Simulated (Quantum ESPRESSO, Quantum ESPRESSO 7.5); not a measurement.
# 2H-VSe2, 1 layer: cutoff convergence

Aim: how far one choice must go before the vacuum level and the energy of 2H-VSe2, 1 layer stand still, and what it costs.

Main program and level: Quantum ESPRESSO 7.5; plane-wave DFT, PBE, GBRV ultrasoft pseudopotentials.

## 1. Starting point

The cell holds 3 atoms: 2 Se and 1 V. Cell: a = 3.330 Å, b = 3.330 Å, c = 20.492 Å, α = 90.0°, β = 90.0°, γ = 120.0°. It derives from VSe2. Vacuum lies along c.

Coordinates:

```cif
data_structure
_symmetry_space_group_name_H-M 'P 1'
_symmetry_Int_Tables_number 1
_cell_length_a 3.3300
_cell_length_b 3.3300
_cell_length_c 20.4918
_cell_angle_alpha 90.000
_cell_angle_beta 90.000
_cell_angle_gamma 120.000
_cell_volume 196.79
loop_
_atom_site_label
_atom_site_type_symbol
_atom_site_fract_x
_atom_site_fract_y
_atom_site_fract_z
_atom_site_occupancy
Se1 Se 0.33333 0.66667 0.91480 1
V2 V 0.00000 0.00000 0.00000 1
Se3 Se 0.33333 0.66667 0.08520 1
```

## 2. Ground state: ecutwfc 60 Ry, ecutrho 300 Ry

The first run is the reference of the series.

Input file c0.in:

```
&control
  prefix = 'c0'
  outdir = './out'
  pseudo_dir = './pseudo'
  calculation = 'scf'
  tprnfor = .true.
/
&system
  ibrav = 0
  nat = 3
  ntyp = 2
  ecutwfc = 60
  ecutrho = 300
  occupations = 'smearing'
  smearing = 'fd'
  degauss = 0.004
  assume_isolated = 'esm'
  esm_bc = 'bc1'
  nspin = 2
  starting_magnetization(2) = 0.17
/
&electrons
  conv_thr = 1e-07
  mixing_beta = 0.4
  electron_maxstep = 120
  mixing_mode = 'local-TF'
/
ATOMIC_SPECIES
  Se  78.9710  se_pbe_v1.uspp.F.UPF
  V   50.9415  v_pbe_v1.4.uspp.F.UPF
CELL_PARAMETERS angstrom
  3.33000000000000 0.00000000000000 0.00000000000000
  -1.66500000000000 2.88386459460218 0.00000000000000
  0.00000000000000 0.00000000000000 20.49176688798093
ATOMIC_POSITIONS crystal
  Se  0.333333333333 0.666666666667 -0.085199263369
  V   0.000000000000 0.000000000000 0.000000000000
  Se  0.333333333333 0.666666666667 0.085199263369
K_POINTS automatic
  12 12 1 0 0 0
```

Command:

```sh
$ OMP_NUM_THREADS=1 mpirun -n 4 pw.x -nk 4 -in c0.in > c0.out
```

The log of the run:

```text
Program PWSCF v.7.5 starts
[citation notice left out]

     Parallel version (MPI & OpenMP), running on       4 processor cores
     Number of MPI processes:                 4
     Threads/MPI process:                     1

     MPI processes distributed on     1 nodes
[...]
Current dimensions of program PWSCF are:
     Max number of different atomic species (ntypx) = 10
     Max number of k-points (npk) =  40000
     Max angular momentum in pseudopotentials (lmaxx) =  4
     Message from routine setup:
     using ibrav=0 with symmetry is DISCOURAGED, use correct ibrav instead

     K-points division:     npool     =       4
     Subspace diagonalization in iterative solution of the eigenvalue problem:
     a serial algorithm will be used

     G-vector sticks info
     --------------------
     sticks:   dense  smooth     PW     G-vecs:    dense   smooth      PW
     Sum         823     649    199               116607    83315   13441

     Using Slab Decomposition

     bravais-lattice index     =            0
     lattice parameter (alat)  =       6.2928  a.u.
     unit-cell volume          =    1327.9909 (a.u.)^3
     number of atoms/cell      =            3
     number of atomic types    =            2
     number of electrons       =        25.00
     number of Kohn-Sham states=           17
     kinetic-energy cutoff     =      60.0000  Ry
     charge density cutoff     =     300.0000  Ry
     scf convergence threshold =      1.0E-07
     mixing beta               =       0.4000
     number of iterations used =            8  local-TF  mixing
     Exchange-correlation=  SLA  PW   PBX  PBC
                           (   1   4   3   4   0   0   0)

     Effective Screening Medium Method
     =================================
     Boundary Conditions: Vacuum-Slab-Vacuum
     total charge in unit cell        =   0.0000
     grid points for fit at edges     =        4

     celldm(1)=   6.292788  celldm(2)=   0.000000  celldm(3)=   0.000000
     celldm(4)=   0.000000  celldm(5)=   0.000000  celldm(6)=   0.000000

     crystal axes: (cart. coord. in units of alat)
               a(1) = (   1.000000   0.000000   0.000000 )
               a(2) = (  -0.500000   0.866025   0.000000 )
               a(3) = (   0.000000   0.000000   6.153684 )

     reciprocal axes: (cart. coord. in units 2 pi/alat)
               b(1) = (  1.000000  0.577350 -0.000000 )
               b(2) = (  0.000000  1.154701  0.000000 )
               b(3) = (  0.000000 -0.000000  0.162504 )

     PseudoPot. # 1 for Se read from file:
     ./pseudo/se_pbe_v1.uspp.F.UPF
     Pseudo is Ultrasoft + core correction, Zval =  6.0
     Generated by new atomic code, or converted to UPF format
     Using radial grid of  877 points,  6 beta functions with:
                l(1) =   0
                l(2) =   0
                l(3) =   1
                l(4) =   1
                l(5) =   2
                l(6) =   2
     Q(r) pseudized with  8 coefficients,  rinner =    1.300   1.300   1.300
                                                       1.300   1.300

     PseudoPot. # 2 for V  read from file:
     ./pseudo/v_pbe_v1.4.uspp.F.UPF
     Pseudo is Ultrasoft + core correction, Zval = 13.0
     Generated by new atomic code, or converted to UPF format
     Using radial grid of  853 points,  6 beta functions with:
                l(1) =   0
                l(2) =   0
                l(3) =   1
                l(4) =   1
                l(5) =   2
                l(6) =   2
     Q(r) pseudized with  8 coefficients,  rinner =    1.100   1.100   1.100
                                                       1.100   1.100

     atomic species   valence    mass     pseudopotential
     Se                6.00    78.97100     Se( 1.00)
     V                13.00    50.94150     V ( 1.00)

     Starting magnetic structure
     atomic species   magnetization
     Se              0.000
     V               0.170

     12 Sym. Ops. (no inversion) found

   Cartesian axes

     site n.     atom                  positions (alat units)
         1        Se     tau(   1) = (  -0.0000000   0.5773503  -0.5242893  )
         2        V      tau(   2) = (   0.0000000   0.0000000   0.0000000  )
         3        Se     tau(   3) = (  -0.0000000   0.5773503   0.5242893  )

     number of k points=    19  Fermi-Dirac smearing, width (Ry)=  0.0040
                       cart. coord. in units 2pi/alat
        k(    1) = (   0.0000000   0.0000000   0.0000000), wk =   0.0069444
        k(    2) = (   0.0000000   0.0962250   0.0000000), wk =   0.0416667
        k(    3) = (   0.0000000   0.1924501   0.0000000), wk =   0.0416667
        k(    4) = (   0.0000000   0.2886751   0.0000000), wk =   0.0416667
        k(    5) = (   0.0000000   0.3849002   0.0000000), wk =   0.0416667
        k(    6) = (   0.0000000   0.4811252   0.0000000), wk =   0.0416667
        k(    7) = (   0.0000000  -0.5773503   0.0000000), wk =   0.0208333
        k(    8) = (   0.0833333   0.1443376   0.0000000), wk =   0.0416667
        k(    9) = (   0.0833333   0.2405626   0.0000000), wk =   0.0833333
        k(   10) = (   0.0833333   0.3367877   0.0000000), wk =   0.0833333
[...]
k(   19) = (   0.3333333   0.5773503   0.0000000), wk =   0.0138889

     Dense  grid:   116607 G-vectors     FFT dimensions: (  36,  36, 216)

     Smooth grid:    83315 G-vectors     FFT dimensions: (  32,  32, 192)

     Estimated max dynamical RAM per process >     245.12 MB

     Estimated total dynamical RAM >     809.67 MB
     Generating pointlists ...
     new r_m :   0.3217 (alat units)  2.0244 (a.u.) for type    1
     new r_m :   0.3217 (alat units)  2.0244 (a.u.) for type    2

     Initial potential from superposition of free atoms

     starting charge      24.9986, renormalised to      25.0000

     negative rho (up, down):  7.593E-04 5.492E-04
     Starting wfcs are   18 randomized atomic wfcs

     total cpu time spent up to now is        1.7 secs

     per-process dynamical memory:   117.9 Mb

     Self-consistent Calculation

     iteration #  1     ecut=    60.00 Ry     beta= 0.40
     Davidson diagonalization with overlap
     ethr =  1.00E-02,  avg # of iterations =  1.7

     Threshold (ethr) on eigenvalues was too large:
     Diagonalizing with lowered threshold

     Davidson diagonalization with overlap
     ethr =  1.79E-04,  avg # of iterations =  8.7

     negative rho (up, down):  4.645E-04 6.178E-04

     total cpu time spent up to now is        9.3 secs

[...]
iteration #  7     ecut=    60.00 Ry     beta= 0.40
[...]
negative rho (up, down):  2.992E-04 8.695E-04

[...]
total energy              =    -232.41846864 Ry
     estimated scf accuracy    <       0.00079671 Ry

     total magnetization       =     0.99 Bohr mag/cell
     absolute magnetization    =     1.48 Bohr mag/cell

     iteration #  8     ecut=    60.00 Ry     beta= 0.40
[...]
negative rho (up, down):  2.146E-03 2.794E-03

[...]
total energy              =    -232.41853356 Ry
     estimated scf accuracy    <       0.00048607 Ry

     total magnetization       =     0.99 Bohr mag/cell
     absolute magnetization    =     1.49 Bohr mag/cell

     iteration #  9     ecut=    60.00 Ry     beta= 0.40
[...]
negative rho (up, down):  2.295E-03 2.911E-03

[...]
total energy              =    -232.41846529 Ry
     estimated scf accuracy    <       0.00036930 Ry

     total magnetization       =     0.99 Bohr mag/cell
     absolute magnetization    =     1.50 Bohr mag/cell

     iteration # 10     ecut=    60.00 Ry     beta= 0.40
[...]
negative rho (up, down):  1.235E-03 1.798E-03

[...]
total energy              =    -232.41821559 Ry
     estimated scf accuracy    <       0.00011716 Ry

     total magnetization       =     0.99 Bohr mag/cell
     absolute magnetization    =     1.48 Bohr mag/cell

     iteration # 11     ecut=    60.00 Ry     beta= 0.40
[...]
negative rho (up, down):  8.728E-04 1.442E-03

[...]
total energy              =    -232.41806222 Ry
     estimated scf accuracy    <       0.00006122 Ry

     total magnetization       =     0.99 Bohr mag/cell
     absolute magnetization    =     1.48 Bohr mag/cell

     iteration # 12     ecut=    60.00 Ry     beta= 0.40
[...]
negative rho (up, down):  6.216E-04 1.186E-03

[...]
total energy              =    -232.41799178 Ry
     estimated scf accuracy    <       0.00003096 Ry

     total magnetization       =     0.99 Bohr mag/cell
     absolute magnetization    =     1.49 Bohr mag/cell

     iteration # 13     ecut=    60.00 Ry     beta= 0.40
[...]
negative rho (up, down):  5.047E-04 1.066E-03

[...]
total energy              =    -232.41796342 Ry
     estimated scf accuracy    <       0.00000745 Ry

     total magnetization       =     0.99 Bohr mag/cell
     absolute magnetization    =     1.48 Bohr mag/cell

     iteration # 14     ecut=    60.00 Ry     beta= 0.40
[...]
negative rho (up, down):  4.909E-04 1.052E-03

[...]
total energy              =    -232.41797157 Ry
     estimated scf accuracy    <       0.00000112 Ry

     total magnetization       =     0.99 Bohr mag/cell
     absolute magnetization    =     1.48 Bohr mag/cell

     iteration # 15     ecut=    60.00 Ry     beta= 0.40
[...]
negative rho (up, down):  4.509E-04 1.009E-03

[...]
total energy              =    -232.41793919 Ry
     estimated scf accuracy    <       0.00000077 Ry

     total magnetization       =     0.99 Bohr mag/cell
     absolute magnetization    =     1.48 Bohr mag/cell

     iteration # 16     ecut=    60.00 Ry     beta= 0.40
[...]
negative rho (up, down):  4.466E-04 1.003E-03

[...]
total energy              =    -232.41791847 Ry
     estimated scf accuracy    <       0.00000031 Ry

     total magnetization       =     0.99 Bohr mag/cell
     absolute magnetization    =     1.48 Bohr mag/cell

     iteration # 17     ecut=    60.00 Ry     beta= 0.40
[...]
negative rho (up, down):  4.465E-04 1.003E-03

[...]
total energy              =    -232.41792000 Ry
     estimated scf accuracy    <       0.00000016 Ry

     total magnetization       =     0.99 Bohr mag/cell
     absolute magnetization    =     1.48 Bohr mag/cell

     iteration # 18     ecut=    60.00 Ry     beta= 0.40
[...]
negative rho (up, down):  4.473E-04 1.004E-03

[...]
total energy              =    -232.41792071 Ry
     estimated scf accuracy    <       0.00000011 Ry

     total magnetization       =     0.99 Bohr mag/cell
     absolute magnetization    =     1.48 Bohr mag/cell

     iteration # 19     ecut=    60.00 Ry     beta= 0.40
[...]
negative rho (up, down):  4.494E-04 1.007E-03

     Magnetic moment per site  (integrated on atomic sphere of radius R)
     atom   1 (R=0.322)  charge=  3.9369  magn= -0.0910
     atom   2 (R=0.322)  charge= 11.0623  magn=  1.0231
     atom   3 (R=0.322)  charge=  3.9369  magn= -0.0910

[...]
End of self-consistent calculation

 ------ SPIN UP ------------

          k = 0.0000 0.0000 0.0000 ( 10457 PWs)   bands (ev):

   -70.2301 -44.0515 -44.0515 -43.9871 -19.0312 -18.3628 -10.2433  -7.2308
    -6.6037  -6.6037  -5.8201  -5.8201  -5.7399  -2.8740  -2.8739  -2.8503
    -2.8503

          k = 0.0000 0.0962 0.0000 ( 10463 PWs)   bands (ev):

   -70.2296 -44.0567 -44.0527 -43.9861 -18.9460 -18.2945 -10.1396  -7.2648
    -6.8236  -6.5493  -5.9279  -5.8960  -5.7500  -3.3189  -3.2176  -3.0161
    -2.8147

          k = 0.0000 0.1925 0.0000 ( 10429 PWs)   bands (ev):

   -70.2282 -44.0710 -44.0562 -43.9836 -18.7002 -18.0981  -9.8443  -7.4651
    -7.4019  -6.3968  -6.2595  -6.1967  -5.8197  -3.9845  -3.6854  -3.3663
    -2.7398

          k = 0.0000 0.2887 0.0000 ( 10391 PWs)   bands (ev):

   -70.2264 -44.0905 -44.0609 -43.9801 -18.3273 -17.8019  -9.4163  -8.4034
    -7.8667  -6.7420  -6.5192  -6.1781  -5.9904  -4.3173  -3.7771  -3.6692
    -2.6749

          k = 0.0000 0.3849 0.0000 ( 10416 PWs)   bands (ev):

   -70.2245 -44.1099 -44.0656 -43.9766 -17.8955 -17.4633  -9.4375  -8.9125
    -8.6953  -6.9132  -6.8048  -6.1408  -5.9463  -4.3570  -4.1322  -3.3525
    -2.6388

          k = 0.0000 0.4811 0.0000 ( 10430 PWs)   bands (ev):

   -70.2232 -44.1241 -44.0690 -43.9740 -17.5246 -17.1782 -10.1819  -9.3908
    -8.5951  -6.9961  -6.9461  -6.1399  -5.7675  -4.3648  -4.2965  -3.0057
    -2.6248

[...]
the Fermi energy is    -5.2915 ev

!    total energy              =    -232.41792209 Ry
     estimated scf accuracy    <       0.00000008 Ry
     smearing contrib. (-TS)   =      -0.00020613 Ry
     internal energy E=F+TS    =    -232.41771596 Ry

     The total energy is F=E-TS. E is the sum of the following terms:
     one-electron contribution =     579.82113822 Ry
     hartree contribution      =    -293.24208701 Ry
     xc contribution           =     -78.90727538 Ry
     ewald contribution        =    -440.08949179 Ry

     total magnetization       =     0.99 Bohr mag/cell
     absolute magnetization    =     1.48 Bohr mag/cell

     convergence has been achieved in  19 iterations

     negative rho (up, down):  4.494E-04 1.007E-03

     Forces acting on atoms (cartesian axes, Ry/au):

     atom    1 type  1   force =     0.00000000    0.00000000    0.06415841
     atom    2 type  2   force =     0.00000000    0.00000000    0.00000000
     atom    3 type  1   force =     0.00000000    0.00000000   -0.06415841

     Total force =     0.090734     Total SCF correction =     0.000395

[...]
=------------------------------------------------------------------------------=
   JOB DONE.
=------------------------------------------------------------------------------=
[...]
```

Run time: 80 s. Hardware: 4 MPI ranks of Arm Neoverse V2, shared host; peak memory 1 GiB; 5.3 min of CPU time.

This step gave:

* free energy: -3162.2069 eV
* energy at zero smearing: -3162.2055 eV
* Fermi energy: -5.292 eV
* magnetization: 0.99 μB
* absolute magnetization: 1.48 μB
* site moments: -0.091, 1.023, -0.091 μB
* vacuum line at the lower end of the cell, over the Fermi level: 5.291 eV
* vacuum line at the upper end of the cell, over the Fermi level: 5.291 eV

Electrostatic potential energy of an electron; zero at the Fermi level. Potential energy, planar mean against z:

```csv
z (Å),"potential energy, planar mean (eV)"
-10.0,5.29
-9.5,5.29
-9.0,5.29
-8.5,5.29
-8.0,5.29
-7.5,5.29
-7.0,5.29
-6.5,5.29
-6.0,5.29
-5.5,5.29
-5.0,5.29
-4.5,5.28
-4.0,5.23
-3.5,5.02
-3.0,4.05
-2.5,-0.263
-2.0,-12.4
-1.5,-13.0
-1.0,-3.11
-0.5,-6.75
0.0,-13.7
0.5,-6.75
1.0,-3.11
1.5,-13.0
2.0,-12.4
2.5,-0.263
3.0,4.05
3.5,5.02
4.0,5.23
4.5,5.28
5.0,5.29
5.5,5.29
6.0,5.29
6.5,5.29
7.0,5.29
7.5,5.29
8.0,5.29
8.5,5.29
9.0,5.29
9.5,5.29
10.0,5.29
```

The program's own clock; routines nest. Time by routine:

```csv
routine,wall time (s),calls
PWSCF,79.05,1
electrons,76.56,1
c_bands,47.39,20
cegterg,40.37,200
h_psi,30.21,1172
fftw,25.1,24414
vloc_psi,24.79,1172
sum_band,11.68,20
mix_rho,9.26,20
ffts,5.62,2050
newd,4.29,20
v_of_rho,3.95,20
calbec,3.48,1412
add_vuspsi,2.7,1172
```

The vacuum levels are read from the outermost 0.7 Å of the cell on either side.

The run needed 19 iterations to bring the estimated error under 1e-07 Ry; the largest force on any atom, held or free, is 1.65 eV/Å, so this geometry is far from relaxed and its levels are not those of the real material. The cell keeps a moment of 1.0 μB.

Inside the slab this potential holds the local part of the pseudopotentials, which can be repulsive at the nuclei; only its value in the vacuum has a meaning of its own.

(Part 1 of 4 ends here.)

[Logs are printed without paths, hosts, clocks, repeated set-up lines and the standing remarks that a program may print on its own settings, such as how far it seeks lower states.]

[Hosts, paths, dates, database ids (printed as entryN), source tags and the programs' standing remarks are cut or masked in the printed files.]

[Maps of the electrostatic potential energy from the unnamed code leave out the sawtooth potential of an applied field or a dipole correction, so their vacuum need not be flat; planar profiles and work functions include it.]
